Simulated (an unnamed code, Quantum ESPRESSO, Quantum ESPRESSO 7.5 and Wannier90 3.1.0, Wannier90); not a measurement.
# Ballistic channels from Wannier functions: straight chain of alternating Ag and O, spacing 1.80 Å

Wanted: localised orbitals and the quantum conductance of this wire: straight chain of alternating Ag and O, spacing 1.80 Å.

Main program and level: Quantum ESPRESSO 7.5 and Wannier90 3.1.0; plane-wave DFT, PBE, PseudoDojo norm-conserving pseudopotentials (cross-check by the unnamed code with PAW datasets).

This is a report of a sequence of runs, with most program output left out.

**1. The starting structure**

The cell holds 2 atoms: 1 Ag and 1 O. Cell: a = 8.000 Å, b = 8.000 Å, c = 3.608 Å, α = 90.0°, β = 90.0°, γ = 90.0°. Vacuum lies along a and b. The structure's axis is c.

This run has no spin polarisation although its electron count is odd. A spin-polarised state was not tried and may lie lower.

**2. SCF with pw.x**

The input, scf.in:

```
&control
  prefix = 'scf'
  outdir = './out'
  pseudo_dir = './pseudo'
  calculation = 'scf'
  tprnfor = .true.
/
&system
  ibrav = 0
  nat = 2
  ntyp = 2
  ecutwfc = 74
  ecutrho = 296
  occupations = 'smearing'
  smearing = 'mv'
  degauss = 0.005
/
&electrons
  conv_thr = 1e-07
  mixing_beta = 0.4
  electron_maxstep = 120
  mixing_mode = 'local-TF'
/
ATOMIC_SPECIES
  Ag  107.8682  Ag.dojo-sr-pbe-0.4.1-standard.upf
  O   15.9990  O.dojo-sr-pbe-0.4.1-standard.upf
CELL_PARAMETERS angstrom
  8.00000000000000 0.00000000000000 0.00000000000000
  0.00000000000000 8.00000000000000 0.00000000000000
  0.00000000000000 0.00000000000000 3.60820000000000
ATOMIC_POSITIONS crystal
  Ag  0.000000000000 0.000000000000 0.000000000000
  O   0.000000000000 0.000000000000 0.500000000000
K_POINTS automatic
  1 1 20 0 0 0
```

The run is started by

```sh
> OMP_NUM_THREADS=1 mpirun -n 2 pw.x -nk 1 -in scf.in > scf.out
```

This step gave:

```
free energy  : -4664.8590 eV
Fermi energy : -3.579 eV
```

The run needed 11 iterations to bring the estimated error under 1e-07 Ry.

**3. Full uniform mesh without symmetry**

Wannier90 needs the states on a whole uniform mesh, listed point by point, without symmetry.

nscf.in, as its differences from the input of step 2:

```diff
@@ -1,7 +1,6 @@
 &control
-  prefix = 'scf'
+  prefix = 'nscf'
   outdir = './out'
   pseudo_dir = './pseudo'
-  calculation = 'scf'
-  tprnfor = .true.
+  calculation = 'nscf'
 /
@@ -16,5 +15,8 @@
   degauss = 0.005
+  nosym = .true.
+  noinv = .true.
+  nbnd = 28
 /
 &electrons
-  conv_thr = 1e-07
+  conv_thr = 1e-09
   mixing_beta = 0.4
@@ -22,2 +24,3 @@
   mixing_mode = 'local-TF'
+  diago_full_acc = .true.
 /
@@ -33,3 +36,13 @@
   O   0.000000000000 0.000000000000 0.500000000000
-K_POINTS automatic
-  1 1 20 0 0 0
+K_POINTS crystal
+10
+  0.0000000000 0.0000000000 0.0000000000 0.1
+  0.0000000000 0.0000000000 0.1000000000 0.1
+  0.0000000000 0.0000000000 0.2000000000 0.1
+  0.0000000000 0.0000000000 0.3000000000 0.1
+  0.0000000000 0.0000000000 0.4000000000 0.1
+  0.0000000000 0.0000000000 0.5000000000 0.1
+  0.0000000000 0.0000000000 0.6000000000 0.1
+  0.0000000000 0.0000000000 0.7000000000 0.1
+  0.0000000000 0.0000000000 0.8000000000 0.1
+  0.0000000000 0.0000000000 0.9000000000 0.1
```

The run is started by

```sh
> cp -r out/scf.save out/nscf.save
> cp out/scf.xml out/nscf.xml
> OMP_NUM_THREADS=1 mpirun -n 2 pw.x -nk 1 -in nscf.in > nscf.out
```

Read from the output:

| Quantity | Value |
| --- | --- |
| Fermi energy | -3.499 eV |

**4. Neighbour list from wannier90 -pp**

The .win file sets projections and windows: states in the frozen window are kept exactly, the outer window gives room to disentangle.

The input, wan.win:

```
num_wann = 10
num_bands = 28
num_iter = 200
num_print_cycles = 20
conv_tol = 1e-8
conv_window = 5
guiding_centres = true
dis_num_iter = 1500
dis_conv_tol = 1e-8
dis_win_min = -14.5790
dis_win_max = 5.4210
dis_froz_max = -2.0790
search_shells = 120
fermi_energy = -3.5790

transport = true
transport_mode = bulk
one_dim_axis = z
dist_cutoff = 17.94
dist_cutoff_mode = one_dim
tran_win_min = -4.0
tran_win_max = 2.0
tran_energy_step = 0.02

bands_plot = true
bands_num_points = 96
begin kpoint_path
G 0.0 0.0 0.0 Z 0.0 0.0 0.5
end kpoint_path

begin projections
Ag:s;d
O:s;p
end projections

begin unit_cell_cart
ang
  8.0000000000 0.0000000000 0.0000000000
  0.0000000000 8.0000000000 0.0000000000
  0.0000000000 0.0000000000 3.6082000000
end unit_cell_cart

begin atoms_frac
  Ag 0.0000000000 0.0000000000 0.0000000000
  O  0.0000000000 0.0000000000 0.5000000000
end atoms_frac

mp_grid = 1 1 10
begin kpoints
  0.0 0.0 0.0000000000
  0.0 0.0 0.1000000000
  0.0 0.0 0.2000000000
  0.0 0.0 0.3000000000
  0.0 0.0 0.4000000000
  0.0 0.0 0.5000000000
  0.0 0.0 0.6000000000
  0.0 0.0 0.7000000000
  0.0 0.0 0.8000000000
  0.0 0.0 0.9000000000
end kpoints
```

The run is started by

```sh
> OMP_NUM_THREADS=1 wannier90.x -pp wan > wan.pp.log
```

**5. Overlaps and projections**

pw2wannier90.x computes the overlaps between neighbouring k-points and the projections.

The input, wan.p2w.in:

```
&inputpp
  prefix = 'nscf'
  outdir = './out'
  seedname = 'wan'
  write_mmn = .true.
  write_amn = .true.
  write_unk = .false.
/
```

The run is started by

```sh
> OMP_NUM_THREADS=1 mpirun -n 2 pw2wannier90.x -in wan.p2w.in > wan.p2w.out
```

**6. Localisation, bands and conductance**

After disentangling and localising, transport_mode = bulk builds principal layers from hoppings within dist_cutoff and counts open channels.

wan.win is that of step 4.

The run is started by

```sh
> OMP_NUM_THREADS=1 wannier90.x wan > wan.run.log
```

Read from the output:

```
lead channels at the Fermi level, one spin                                        : 2.000
total spread                                                                      : 19.56 Å²
gauge-invariant spread                                                            : 16.08 Å²
largest misfit to plane-wave levels between mesh points, inside the frozen window : 0.002783 eV
```

Per spin. Quantum conductance of the perfect wire, open channels against energy, zero at the Fermi level:

energy (eV), quantum conductance of the perfect wire, open channels and a bar:
```
  -4.0000       3.00 ##############################
  -3.7600       1.00 ##########
  -3.5000       0.00 
  -3.2600       0.00 
  -3.0000       0.00 
  -2.7600       0.01 
  -2.5000       3.00 ##############################
  -2.2600       3.00 ##############################
  -2.0000       3.00 ##############################
  -1.7600       3.00 ##############################
  -1.5000       3.00 ##############################
  -1.2600       3.00 ##############################
  -1.0200       3.00 ##############################
  -0.7600       3.00 ##############################
  -0.5000       2.00 ####################
  -0.2600       2.00 ####################
   0.0000       2.00 ####################
   0.2400       2.00 ####################
   0.5000       0.00
```

Wannier functions:

| no. | x (Å) | y (Å) | z (Å) | spread (Å²) |
| --- | --- | --- | --- | --- |
| 1 | 0.003166 | 0.003166 | 0 | 4.83 |
| 2 | 2.94e-4 | 2.94e-4 | 0 | 0.8603 |
| 3 | -0.001329 | 1.00e-5 | 0 | 0.6289 |
| 4 | 1.00e-5 | -0.001329 | 0 | 0.6289 |
| 5 | 2.50e-5 | 2.50e-5 | 0 | 0.6105 |
| 6 | -8.00e-6 | -8.00e-6 | 0 | 0.6178 |
| 7 | 3.581 | 3.581 | 1.804 | 8.687 |
| 8 | -2.70e-5 | -2.70e-5 | 1.804 | 1.129 |
| 9 | -0.01364 | 5.30e-5 | 1.804 | 0.7861 |
| 10 | 5.30e-5 | -0.01364 | 1.804 | 0.7861 |

The electronic bands at the labelled points (eV, zero at the Fermi level; # counts the bands kept):

| point | #5 | #6 | #7 | #8 | #9 | #10 |
| --- | --- | --- | --- | --- | --- | --- |
| Γ | -3.40 | -2.76 | -2.76 | -2.73 | 3.43 | 6.14 |
| halfway | -3.38 | -1.06 | -0.94 | -0.94 | 4.78 | 7.26 |
| Z | -3.36 | -0.57 | 0.34 | 0.34 | 6.88 | 7.16 |

Bands and channels are those of the Wannier model: bands that were not projected, and all outside the frozen window, are missing or only approximate.

At least 1 of the functions sits far from every atom, off the bonds: the outer window has let in states of the vacuum, so the basis is not the atomic one that was projected.

**7. Neighbour list from wannier90 -pp, with dis_froz_max − E_F = -2.0**

How much does a setting matter? One run is repeated with a change.

wan_w.win, as its differences from the input of step 6:

```diff
@@ -11,3 +11,3 @@
 dis_win_max = 5.4210
-dis_froz_max = -2.0790
+dis_froz_max = -5.5790
 search_shells = 120
```

The run is started by

```sh
> OMP_NUM_THREADS=1 wannier90.x -pp wan_w > wan_w.pp.log
```

**8. Overlaps and projections**

The follow-up step for that run.

The input, wan_w.p2w.in:

```
&inputpp
  prefix = 'nscf'
  outdir = './out'
  seedname = 'wan_w'
  write_mmn = .true.
  write_amn = .true.
  write_unk = .false.
/
```

The run is started by

```sh
> OMP_NUM_THREADS=1 mpirun -n 2 pw2wannier90.x -in wan_w.p2w.in > wan_w.p2w.out
```

**9. Localisation, bands and conductance, with dis_froz_max − E_F = -2.0**

A sensitivity test on the input.

wan_w.win, as its differences from the input of step 6:

```diff
@@ -11,3 +11,3 @@
 dis_win_max = 5.4210
-dis_froz_max = -2.0790
+dis_froz_max = -5.5790
 search_shells = 120
```

The run is started by

```sh
> OMP_NUM_THREADS=1 wannier90.x wan_w > wan_w.run.log
```

The changed values were drawn from a wide range, not chosen for quality; the comparison shows what they did here together.

The total spread is 19.5 against 19.6 Å². Between −2 and 1.5 eV the channel count differs from the first run's at 0 % of the energies, and at the Fermi level it is 2 against 2. The frozen window now ends below the Fermi level, so the states there are no longer held.

**10. Cross-check with the unnamed code**

As a check, the same structure is run in the unnamed code.

Level of this step: plane-wave DFT, PBE, unnamed-code PAW (unnamed code).

System of this step: straight chain of alternating Ag and O, spacing 1.80 Å, 2 periods. The cell holds 4 atoms: 2 Ag and 2 O. Cell: a = 8.000 Å, b = 8.000 Å, c = 7.216 Å, α = 90.0°, β = 90.0°, γ = 90.0°. Vacuum lies along a and b. The structure's axis is c.

The input, input.yaml:

```yaml
crystal:
  lattice:
    - [8.0, 0.0, 0.0]
    - [0.0, 8.0, 0.0]
    - [0.0, 0.0, 7.2164]
  atoms:
    - { symbol: Ag, position: [0.0, 0.0, 0.0] }
    - { symbol: O, position: [0.0, 0.0, 0.25] }
    - { symbol: Ag, position: [0.0, 0.0, 0.5] }
    - { symbol: O, position: [0.0, 0.0, 0.75] }
kpoints:
  mp_grid: { grid: [1, 1, 10] }
hamiltonian:
  xc: pbe
scf:
  occupations: { method: fermi_dirac, width: 0.05 }
  convergence: { dr2_threshold: 1.0e-08 }
output:
  transmission:
    leads: [[0, 0]]
    e_range: [-4.0, 2.0]
    de: 0.05
    kmesh: [1, 1]
    reduced_basis: true
```

The run is started by

```sh
> dft run input.yaml --threads 2 --pin off --max-ram 4096MiB --backend cpu --events-out ev --progress --plain --runs-dir out
```

Run time: 59 s. Hardware: 2 threads; peak memory 0.55 GiB; 99 s of CPU time.

Read from the output:

```
free energy                                : -16308.5765 eV
energy at zero smearing                    : -16308.5672 eV
smearing term TS                           : 0.01852 eV
Fermi energy                               : -3.647 eV
symmetry operations                        : 32
lead channels at the Fermi level, one spin : 2
```

Per spin. Open channels against energy, zero at the Fermi level:

energy (eV), open channels and a bar:
```
  -4.0000       3.00 ##############################
  -3.7500       3.00 ##############################
  -3.5000       1.00 ##########
  -3.2500       0.00 
  -3.0000       0.00 
  -2.7500       0.00 
  -2.5000       3.00 ##############################
  -2.2500       3.00 ##############################
  -2.0000       3.00 ##############################
  -1.7500       3.00 ##############################
  -1.5000       3.00 ##############################
  -1.2500       3.00 ##############################
  -1.0000       3.00 ##############################
  -0.7500       3.00 ##############################
  -0.5000       2.00 ####################
  -0.2500       2.00 ####################
   0.0000       2.00 ####################
   0.2500       2.00 ####################
   0.5000       0.00
```

**11. Worked from the printed numbers**

2 channels × 77.48 µS = 155 µS, a two-terminal resistance of 12.906/2 = 6.45 kΩ whatever the wire's length, as long as nothing scatters.

**12. What came out**

| Item | Value |
| --- | --- |
| open channels at the Fermi level, per spin | 2 |
| total spread | 19.6 Å² |
| gauge-invariant spread | 16.1 Å² |
| largest band misfit in the frozen window | 0.00278 eV |
| channels at the Fermi level by the unnamed code | 2 |

**Reading.** The wire offers 2 channels per spin at the Fermi level. Between -4 and 1.5 eV the channel count from Wannier functions equals that from the unnamed code's layer matching at 94 % of the energies; outside the frozen window the Wannier bands are not held to the plane-wave ones. Each plane-wave level in the frozen window has a Wannier level within 0.01 eV; this test doesn't see extra bands that a model may add. At least one function lies in the vacuum, so the spreads don't describe atomic orbitals, though the frozen bands are still reproduced. The wire is perfect, so the conductance only counts bands: each channel, with its partner of the other spin, carries G₀ = 2e²/h. It was run without spin polarisation, which was not tested. The runs have no spin polarisation although the electron count is odd.

[Logs are printed without paths, hosts, clocks, repeated set-up lines and the standing remarks that a program may print on its own settings, such as how far it seeks lower states.]

[Hosts, paths, dates, database ids (printed as entryN), source tags and the programs' standing remarks are cut or masked in the printed files.]

[Maps of the electrostatic potential energy from the unnamed code leave out the sawtooth potential of an applied field or a dipole correction, so their vacuum need not be flat; planar profiles and work functions include it.]
